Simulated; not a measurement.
Entries from a set of simulations; values are calculated unless marked as measured.

**Tc of AlMoPt in the AlB2 type from its phonons**

The structure is hexagonal, space group P-6m2 (No. 187). The conventional cell has a = 4.335 Å, b = 4.335 Å, c = 2.727 Å, α = 90.00°, β = 90.00°, γ = 120.00°. Nearest to Mo lie 2 Mo at 2.73 Å and 6 Al at 2.85 Å and 6 Pt at 2.85 Å. Nearest to Al lie 3 Pt at 2.50 Å and 2 Al at 2.73 Å and 6 Mo at 2.85 Å. Nearest to Pt lie 3 Al at 2.50 Å and 2 Pt at 2.73 Å and 6 Mo at 2.85 Å. Farther neighbours are not listed.

```
method                                 : DFT PBEsol, scalar-relativistic, plane waves, PAW; PAW set soft_1
program                                : unnamed code
settings of one run                    : cutoff 420 eV, 9×9×9 k-mesh, Methfessel-Paxton occupations, smearing width 0.2 eV, 12×12×16 scattering mesh, 3×3×3 q-mesh, PAW set soft 1
cost                                   : 9 runs, 32 min in all on 4 threads of Arm Neoverse V2, shared host (the runs of this entry)
notes                                  : The structure was built from a prototype and need not be the compound’s stable phase. The resistivity is not converged: the component that moves most changes by 84 % between the two finest meshes at 300 K. No spin–orbit coupling, which matters for Pt. The structure is a hand-built model. By the run’s own test λ is not converged in the fine mesh: it moves by 8 % between the two finest, and by up to 30 % in the other runs. The run’s transport test calls it not converged in the mesh; ρ(300 K) moves by 84 % in the component that moves most. The compound is a prototype filled by a generator; [rest of the remark cut]
meshes                                 : q 3×3×3, k 9×9×9, scattering 12×12×16
coupling constant λ                    : 0.572
log mean phonon energy ħω_log          : 16.1 meV
Allen–Dynes Tc at μ* = 0.1             : 3.77 K
Allen–Dynes Tc at μ* = 0.13            : 2.56 K
anisotropic Eliashberg Tc at μ* = 0.1  : 4.12 K
anisotropic Eliashberg Tc at μ* = 0.13 : 2.87 K
```

In the last run (PBEsol, q 3×3×3, k 9×9×9, scattering 12×12×16), with λ = 0.57 and ħω_log = 16.1 meV, Tc at μ* = 0.13 is 2.5 K by McMillan's formula, 2.6 K by Allen and Dynes's and 2.9 K by the anisotropic Eliashberg equations. Raising μ* from 0.10 to 0.16 lowers the Allen–Dynes value from 3.8 to 1.6 K.

[Logs are printed without paths, hosts, clocks, repeated set-up lines and the standing remarks that a program may print on its own settings, such as how far it seeks lower states.]

[Hosts, paths, dates, database ids (printed as entryN), source tags and the programs' standing remarks are cut or masked in the printed files.]
